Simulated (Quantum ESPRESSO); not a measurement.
# Pt(100) under a row of overlayers, part 7 of 11

Wanted: work-function changes of Pt(100) along a row of adsorbates.

Quantum ESPRESSO 7.5; plane-wave DFT, PBE, GBRV ultrasoft pseudopotentials.

So far. Step 10 (Projections on atomic orbitals, Ge overlayer): The atomic orbitals miss 0.1 % of the occupied states; for empty states the projections can miss much more. Step 11 (Relaxation with pw.x, Sn overlayer): The relaxation lowers the energy by 44 meV an atom. On the free atoms the largest force ends at 0.009 eV/Å.

## (12) SCF with pw.x, Sn overlayer, with startingpot = atomic

File Sn.esm.try.in:

```
&control
  prefix = 'Sn.esm'
  outdir = './out'
  pseudo_dir = './pseudo'
  calculation = 'scf'
  tprnfor = .true.
/
&system
  ibrav = 0
  nat = 6
  ntyp = 2
  ecutwfc = 40
  ecutrho = 200
  occupations = 'smearing'
  smearing = 'mv'
  degauss = 0.02
  assume_isolated = 'esm'
  esm_bc = 'bc1'
/
&electrons
  conv_thr = 1e-07
  mixing_beta = 0.4
  electron_maxstep = 120
  mixing_mode = 'local-TF'
/
ATOMIC_SPECIES
  Pt  195.0840  pt_pbe_v1.4.uspp.F.UPF
  Sn  118.7100  sn_pbe_v1.4.uspp.F.UPF
CELL_PARAMETERS angstrom
  2.77185858225127 0.00000000000000 0.00000000000000
  0.00000000000000 2.77185858225127 0.00000000000000
  0.00000000000000 0.00000000000000 26.84000000000000
ATOMIC_POSITIONS crystal
  Pt  0.000000000000 0.000000000000 -0.190140369800
  Pt  0.500000000000 0.500000000000 -0.117115034500
  Pt  0.000000000000 0.000000000000 -0.044089699200
  Pt  0.500000000000 0.500000000000 0.031385726800
  Pt  0.000000000000 0.000000000000 0.108728235300
  Sn  0.500000000000 0.500000000000 0.190140369800
K_POINTS automatic
  10 10 1 0 0 0
```

Command:

```bash
OMP_NUM_THREADS=1 mpirun -n 4 pw.x -nk 4 -in Sn.esm.try.in > Sn.esm.try.out
```

The program printed:

```text
[banner, memory and clock lines left out]
Program PWSCF v.7.5 starts

          URL

     Message from routine setup:
     using ibrav=0 with symmetry is DISCOURAGED, use correct ibrav instead

     G-vector sticks info

     bravais-lattice index     =            0
     lattice parameter (alat)  =       5.2381  a.u.
     unit-cell volume          =    1391.6219 (a.u.)^3
     number of atoms/cell      =            6
     number of atomic types    =            2
     number of electrons       =        94.00
     number of Kohn-Sham states=           56
     kinetic-energy cutoff     =      40.0000  Ry
     charge density cutoff     =     200.0000  Ry
     scf convergence threshold =      1.0E-07
     mixing beta               =       0.4000
     number of iterations used =            8  local-TF  mixing
     Exchange-correlation=  SLA  PW   PBX  PBC
                           (   1   4   3   4   0   0   0)

     Effective Screening Medium Method
     Boundary Conditions: Vacuum-Slab-Vacuum
     total charge in unit cell        =   0.0000
     grid points for fit at edges     =        4

     celldm(1)=   5.238054  celldm(2)=   0.000000  celldm(3)=   0.000000
     celldm(4)=   0.000000  celldm(5)=   0.000000  celldm(6)=   0.000000

     crystal axes: (cart. coord. in units of alat)
               a(1) = (   1.000000   0.000000   0.000000 )
               a(2) = (   0.000000   1.000000   0.000000 )
               a(3) = (   0.000000   0.000000   9.683034 )

     reciprocal axes: (cart. coord. in units 2 pi/alat)
               b(1) = (  1.000000  0.000000  0.000000 )
               b(2) = (  0.000000  1.000000  0.000000 )
               b(3) = (  0.000000  0.000000  0.103273 )

     PseudoPot. # 1 for Pt read from file:
     ./pseudo/pt_pbe_v1.4.uspp.F.UPF
     Pseudo is Ultrasoft + core correction, Zval = 16.0
     Generated by new atomic code, or converted to UPF format
     Using radial grid of  985 points,  6 beta functions with:
                l(1) =   0
                l(2) =   0
                l(3) =   1
                l(4) =   1
                l(5) =   2
                l(6) =   2
     Q(r) pseudized with  8 coefficients,  rinner =    1.300   1.300   1.300
                                                       1.300   1.300

     PseudoPot. # 2 for Sn read from file:
     ./pseudo/sn_pbe_v1.4.uspp.F.UPF
     Pseudo is Ultrasoft + core correction, Zval = 14.0
     Generated by new atomic code, or converted to UPF format
     Using radial grid of  891 points,  6 beta functions with:
                l(1) =   0
                l(2) =   0
                l(3) =   1
                l(4) =   1
                l(5) =   2
                l(6) =   2
     Q(r) pseudized with  8 coefficients,  rinner =    1.350   1.350   1.350
                                                       1.350   1.350

[...]
ethr =  1.00E-02,  avg # of iterations = 51.4

     negative rho (up, down):  9.878E+00 0.000E+00

     total energy              =   -2416.77753606 Ry
     estimated scf accuracy    <   31044.59074193 Ry

     iteration #  5     ecut=    40.00 Ry     beta= 0.40
     Davidson diagonalization with overlap
     ethr =  1.00E-02,  avg # of iterations =  5.5

     negative rho (up, down):  4.257E+01 0.000E+00

     total energy              =   -7145.18812395 Ry
     estimated scf accuracy    <   30590.56831650 Ry

     iteration #  6     ecut=    40.00 Ry     beta= 0.40
     Davidson diagonalization with overlap
     ethr =  1.00E-02,  avg # of iterations = 11.1

     negative rho (up, down):  1.001E+02 0.000E+00

     total energy              =  -22670.70884506 Ry
     estimated scf accuracy    <   32394.40989064 Ry

     iteration #  7     ecut=    40.00 Ry     beta= 0.40
     Davidson diagonalization with overlap
     ethr =  1.00E-02,  avg # of iterations = 17.1

     negative rho (up, down):  1.027E+02 0.000E+00

     total energy              =  -28711.66598860 Ry
     estimated scf accuracy    <   35550.15621930 Ry

     iteration #  8     ecut=    40.00 Ry     beta= 0.40
     Davidson diagonalization with overlap
     ethr =  1.00E-02,  avg # of iterations =  2.1

     negative rho (up, down):  7.521E+01 0.000E+00

     total energy              =  -46067.48995706 Ry
     estimated scf accuracy    <   36568.53528160 Ry

     iteration #  9     ecut=    40.00 Ry     beta= 0.40
     Davidson diagonalization with overlap
     c_bands:  4 eigenvalues not converged
     c_bands:  1 eigenvalues not converged
     c_bands:  1 eigenvalues not converged
     ethr =  1.00E-02,  avg # of iterations = 12.9

     negative rho (up, down):  8.689E+01 0.000E+00

     total energy              =  -69292.70676363 Ry
     estimated scf accuracy    <   38306.63055250 Ry

     iteration # 10     ecut=    40.00 Ry     beta= 0.40
     Davidson diagonalization with overlap
     ethr =  1.00E-02,  avg # of iterations = 26.5

     negative rho (up, down):  1.107E+02 0.000E+00

     total energy              =    2878.23150236 Ry
     estimated scf accuracy    <   40403.64214424 Ry

     iteration # 11     ecut=    40.00 Ry     beta= 0.40
     Davidson diagonalization with overlap
     ethr =  1.00E-02,  avg # of iterations = 54.4

     negative rho (up, down):  1.212E+02 0.000E+00

     total energy              =    1911.10475245 Ry
     estimated scf accuracy    <   32924.92744798 Ry

     iteration # 12     ecut=    40.00 Ry     beta= 0.40
     Davidson diagonalization with overlap
     ethr =  1.00E-02,  avg # of iterations = 50.3

     negative rho (up, down):  6.963E+01 0.000E+00

     total energy              =    1984.70495858 Ry
     estimated scf accuracy    <   30083.27540404 Ry

     iteration # 13     ecut=    40.00 Ry     beta= 0.40
     Davidson diagonalization with overlap
     ethr =  1.00E-02,  avg # of iterations = 57.0

     negative rho (up, down):  1.151E+02 0.000E+00

     total energy              =   17352.19047940 Ry
     estimated scf accuracy    <   32871.76511372 Ry

     iteration # 14     ecut=    40.00 Ry     beta= 0.40
     Davidson diagonalization with overlap

 %%%%%%%%%%%%%%%%%%%%%%%%%%%%%%%%%%%%%%%%%%%%%%%%%%%%%%%%%%%%%%%%%%%%%%%%%%%%%%
     Error in routine c_bands (1):
     too many bands are not converged
 %%%%%%%%%%%%%%%%%%%%%%%%%%%%%%%%%%%%%%%%%%%%%%%%%%%%%%%%%%%%%%%%%%%%%%%%%%%%%%

     stopping ...
[the rest left out]
```

It took 7.9 min on 4 MPI ranks of Arm Neoverse V1, shared host; peak memory 0.65 GiB.

This try failed: “c_bands (1): too many bands are not converged”.

The message: “c_bands (1): too many bands are not converged”. The message is a late symptom: the SCF loop had diverged, with an estimated accuracy of 3.29e+04 Ry in its last cycle.

## (13) Ground state, Sn overlayer

Sn.esm.pre.in, as its differences from the input of step 12:

```diff
@@ -1,3 +1,3 @@
 &control
-  prefix = 'Sn.esm'
+  prefix = 'Sn.esm.pre'
   outdir = './out'
@@ -16,7 +16,5 @@
   degauss = 0.02
-  assume_isolated = 'esm'
-  esm_bc = 'bc1'
 /
 &electrons
-  conv_thr = 1e-07
+  conv_thr = 1e-05
   mixing_beta = 0.4
```

Command:

```bash
OMP_NUM_THREADS=1 mpirun -n 4 pw.x -nk 4 -in Sn.esm.pre.in > Sn.esm.pre.out
```

The program printed:

```text
[banner, memory and clock lines left out]
Program PWSCF v.7.5 starts
[citation notice left out]

[...]
Message from routine setup:
[...]
bravais-lattice index     =            0
     lattice parameter (alat)  =       5.2381  a.u.
     unit-cell volume          =    1391.6219 (a.u.)^3
     number of atoms/cell      =            6
     number of atomic types    =            2
     number of electrons       =        94.00
     number of Kohn-Sham states=           56
     kinetic-energy cutoff     =      40.0000  Ry
     charge density cutoff     =     200.0000  Ry
     scf convergence threshold =      1.0E-05
     mixing beta               =       0.4000
     number of iterations used =            8  local-TF  mixing
     Exchange-correlation=  SLA  PW   PBX  PBC
                           (   1   4   3   4   0   0   0)

[...]
PseudoPot. # 1 for Pt read from file:
     ./pseudo/pt_pbe_v1.4.uspp.F.UPF
     Pseudo is Ultrasoft + core correction, Zval = 16.0
     Generated by new atomic code, or converted to UPF format
     Using radial grid of  985 points,  6 beta functions with:
                l(1) =   0
                l(2) =   0
                l(3) =   1
                l(4) =   1
                l(5) =   2
                l(6) =   2
     Q(r) pseudized with  8 coefficients,  rinner =    1.300   1.300   1.300
                                                       1.300   1.300

     PseudoPot. # 2 for Sn read from file:
     ./pseudo/sn_pbe_v1.4.uspp.F.UPF
     Pseudo is Ultrasoft + core correction, Zval = 14.0
     Generated by new atomic code, or converted to UPF format
     Using radial grid of  891 points,  6 beta functions with:
                l(1) =   0
                l(2) =   0
                l(3) =   1
                l(4) =   1
                l(5) =   2
                l(6) =   2
     Q(r) pseudized with  8 coefficients,  rinner =    1.350   1.350   1.350
                                                       1.350   1.350

     atomic species   valence    mass     pseudopotential
     Pt               16.00   195.08400     Pt( 1.00)
     Sn               14.00   118.71000     Sn( 1.00)

      8 Sym. Ops. (no inversion) found

[...]
number of k points=    21  Marzari-Vanderbilt smearing, width (Ry)=  0.0200
[...]
Dense  grid:    66601 G-vectors     FFT dimensions: (  24,  24, 240)

     Smooth grid:    47617 G-vectors     FFT dimensions: (  24,  24, 216)

     Initial potential from superposition of free atoms

     starting charge      90.4999, renormalised to      94.0000

     negative rho (up, down):  9.726E-01 0.000E+00
     Starting wfcs are   69 randomized atomic wfcs

     per-process dynamical memory:    79.6 Mb

     Self-consistent Calculation

     iteration #  1     ecut=    40.00 Ry     beta= 0.40
     Davidson diagonalization with overlap
     ethr =  1.00E-02,  avg # of iterations =  9.4

     negative rho (up, down):  1.309E+00 0.000E+00

     total energy              =   -1179.53501700 Ry
     estimated scf accuracy    <    4081.41480724 Ry

     iteration #  2     ecut=    40.00 Ry     beta= 0.40
[...]
negative rho (up, down):  1.611E+00 0.000E+00

[...]
total energy              =   -1207.43063656 Ry
     estimated scf accuracy    <     857.32523129 Ry

     iteration #  3     ecut=    40.00 Ry     beta= 0.40
[...]
negative rho (up, down):  1.554E+00 0.000E+00

[...]
total energy              =   -1214.27919370 Ry
     estimated scf accuracy    <      33.66554837 Ry

     iteration #  4     ecut=    40.00 Ry     beta= 0.40
[...]
negative rho (up, down):  1.438E+00 0.000E+00

[...]
total energy              =   -1214.41766475 Ry
     estimated scf accuracy    <       5.81089988 Ry

     iteration #  5     ecut=    40.00 Ry     beta= 0.40
[...]
negative rho (up, down):  1.279E+00 0.000E+00

[...]
total energy              =   -1214.08202525 Ry
     estimated scf accuracy    <       4.22219599 Ry

     iteration #  6     ecut=    40.00 Ry     beta= 0.40
[...]
negative rho (up, down):  1.188E+00 0.000E+00

[...]
total energy              =   -1213.79336584 Ry
     estimated scf accuracy    <       3.06808406 Ry

[...]
iteration # 22     ecut=    40.00 Ry     beta= 0.40
[...]
negative rho (up, down):  9.033E-01 0.000E+00

[...]
total energy              =   -1212.62265388 Ry
     estimated scf accuracy    <       0.00015218 Ry

     iteration # 23     ecut=    40.00 Ry     beta= 0.40
[...]
negative rho (up, down):  9.016E-01 0.000E+00

[...]
total energy              =   -1212.62265349 Ry
     estimated scf accuracy    <       0.00004797 Ry

     iteration # 24     ecut=    40.00 Ry     beta= 0.40
[...]
negative rho (up, down):  9.010E-01 0.000E+00

[...]
total energy              =   -1212.62265277 Ry
     estimated scf accuracy    <       0.00001609 Ry

     iteration # 25     ecut=    40.00 Ry     beta= 0.40
[...]
negative rho (up, down):  9.007E-01 0.000E+00

[...]
End of self-consistent calculation

          k = 0.0000 0.0000 0.0000 (  6007 PWs)   bands (ev):

   -45.8001 -45.5837 -45.5684 -45.5684 -45.4578 -45.4578 -45.4525 -45.3058
   -45.3058 -45.2913 -45.2443 -45.2443 -44.9085 -44.9085 -44.8323 -15.1799
   -14.7405 -14.3449 -14.3449 -14.2804  -4.6974  -2.3984  -1.1061   0.1097
     0.4852   0.8316   0.8709   1.4421   2.0531   2.7330   3.2304   3.6093
     3.7791   3.7791   4.5132   4.5132   4.6018   4.7478   5.3315   5.4163
     5.4163   5.7899   6.2183   6.2216   6.4985   6.4985   6.5712   6.9737
     7.2400   7.3645   7.3645   8.5039  10.4617  11.5149  12.2764  13.0369

          k = 0.0000 0.1000 0.0000 (  5981 PWs)   bands (ev):

   -45.7948 -45.6183 -45.5645 -45.5578 -45.4881 -45.4569 -45.4464 -45.3340
   -45.3030 -45.2878 -45.2650 -45.2439 -44.9317 -44.9069 -44.8302 -15.1338
   -14.7124 -14.3757 -14.3423 -14.3041  -4.4927  -2.1451  -0.8863   0.3119
     0.6771   1.0103   1.0567   1.6035   2.1790   2.8152   3.3381   3.5756
     3.6872   3.8383   4.1079   4.4600   4.4858   4.8554   5.2143   5.2971
     5.3922   5.7350   5.9039   6.0557   6.2131   6.5003   6.7163   6.8309
     7.1035   7.4294   7.6777   9.5171  10.7167  11.7066  12.4883  13.1111

[...]
the Fermi energy is     7.1649 ev

!    total energy              =   -1212.62265354 Ry
     estimated scf accuracy    <       0.00000220 Ry
     smearing contrib. (-TS)   =      -0.00146477 Ry
     internal energy E=F+TS    =   -1212.62118877 Ry

     The total energy is F=E-TS. E is the sum of the following terms:
     one-electron contribution =  -10679.74992295 Ry
     hartree contribution      =    5376.37629997 Ry
     xc contribution           =    -327.62104169 Ry
     ewald contribution        =    4418.37347590 Ry

     convergence has been achieved in  25 iterations

     negative rho (up, down):  9.007E-01 0.000E+00

     Forces acting on atoms (cartesian axes, Ry/au):

     atom    1 type  1   force =     0.00000000    0.00000000   -0.00220957
     atom    2 type  1   force =     0.00000000    0.00000000   -0.01096462
     atom    3 type  1   force =     0.00000000    0.00000000    0.01207174
     atom    4 type  1   force =     0.00000000    0.00000000   -0.00080441
     atom    5 type  1   force =     0.00000000    0.00000000   -0.00038956
     atom    6 type  2   force =     0.00000000    0.00000000    0.00229642

     Total force =     0.016640     Total SCF correction =     0.010522
     SCF correction compared to forces is large: reduce conv_thr to get better values

[...]
```

Wall time 2 min (4 MPI ranks); peak memory 0.67 GiB; 8.1 min of CPU time.

Numbers from this step:

| Item | Value |
| --- | --- |
| Fermi energy | 7.165 eV |

(Part 7 of 11 ends here.)

[Logs are printed without paths, hosts, clocks, repeated set-up lines and the standing remarks that a program may print on its own settings, such as how far it seeks lower states.]

[Hosts, paths, dates, database ids (printed as entryN), source tags and the programs' standing remarks are cut or masked in the printed files.]

[Maps of the electrostatic potential energy from the unnamed code leave out the sawtooth potential of an applied field or a dipole correction, so their vacuum need not be flat; planar profiles and work functions include it.]
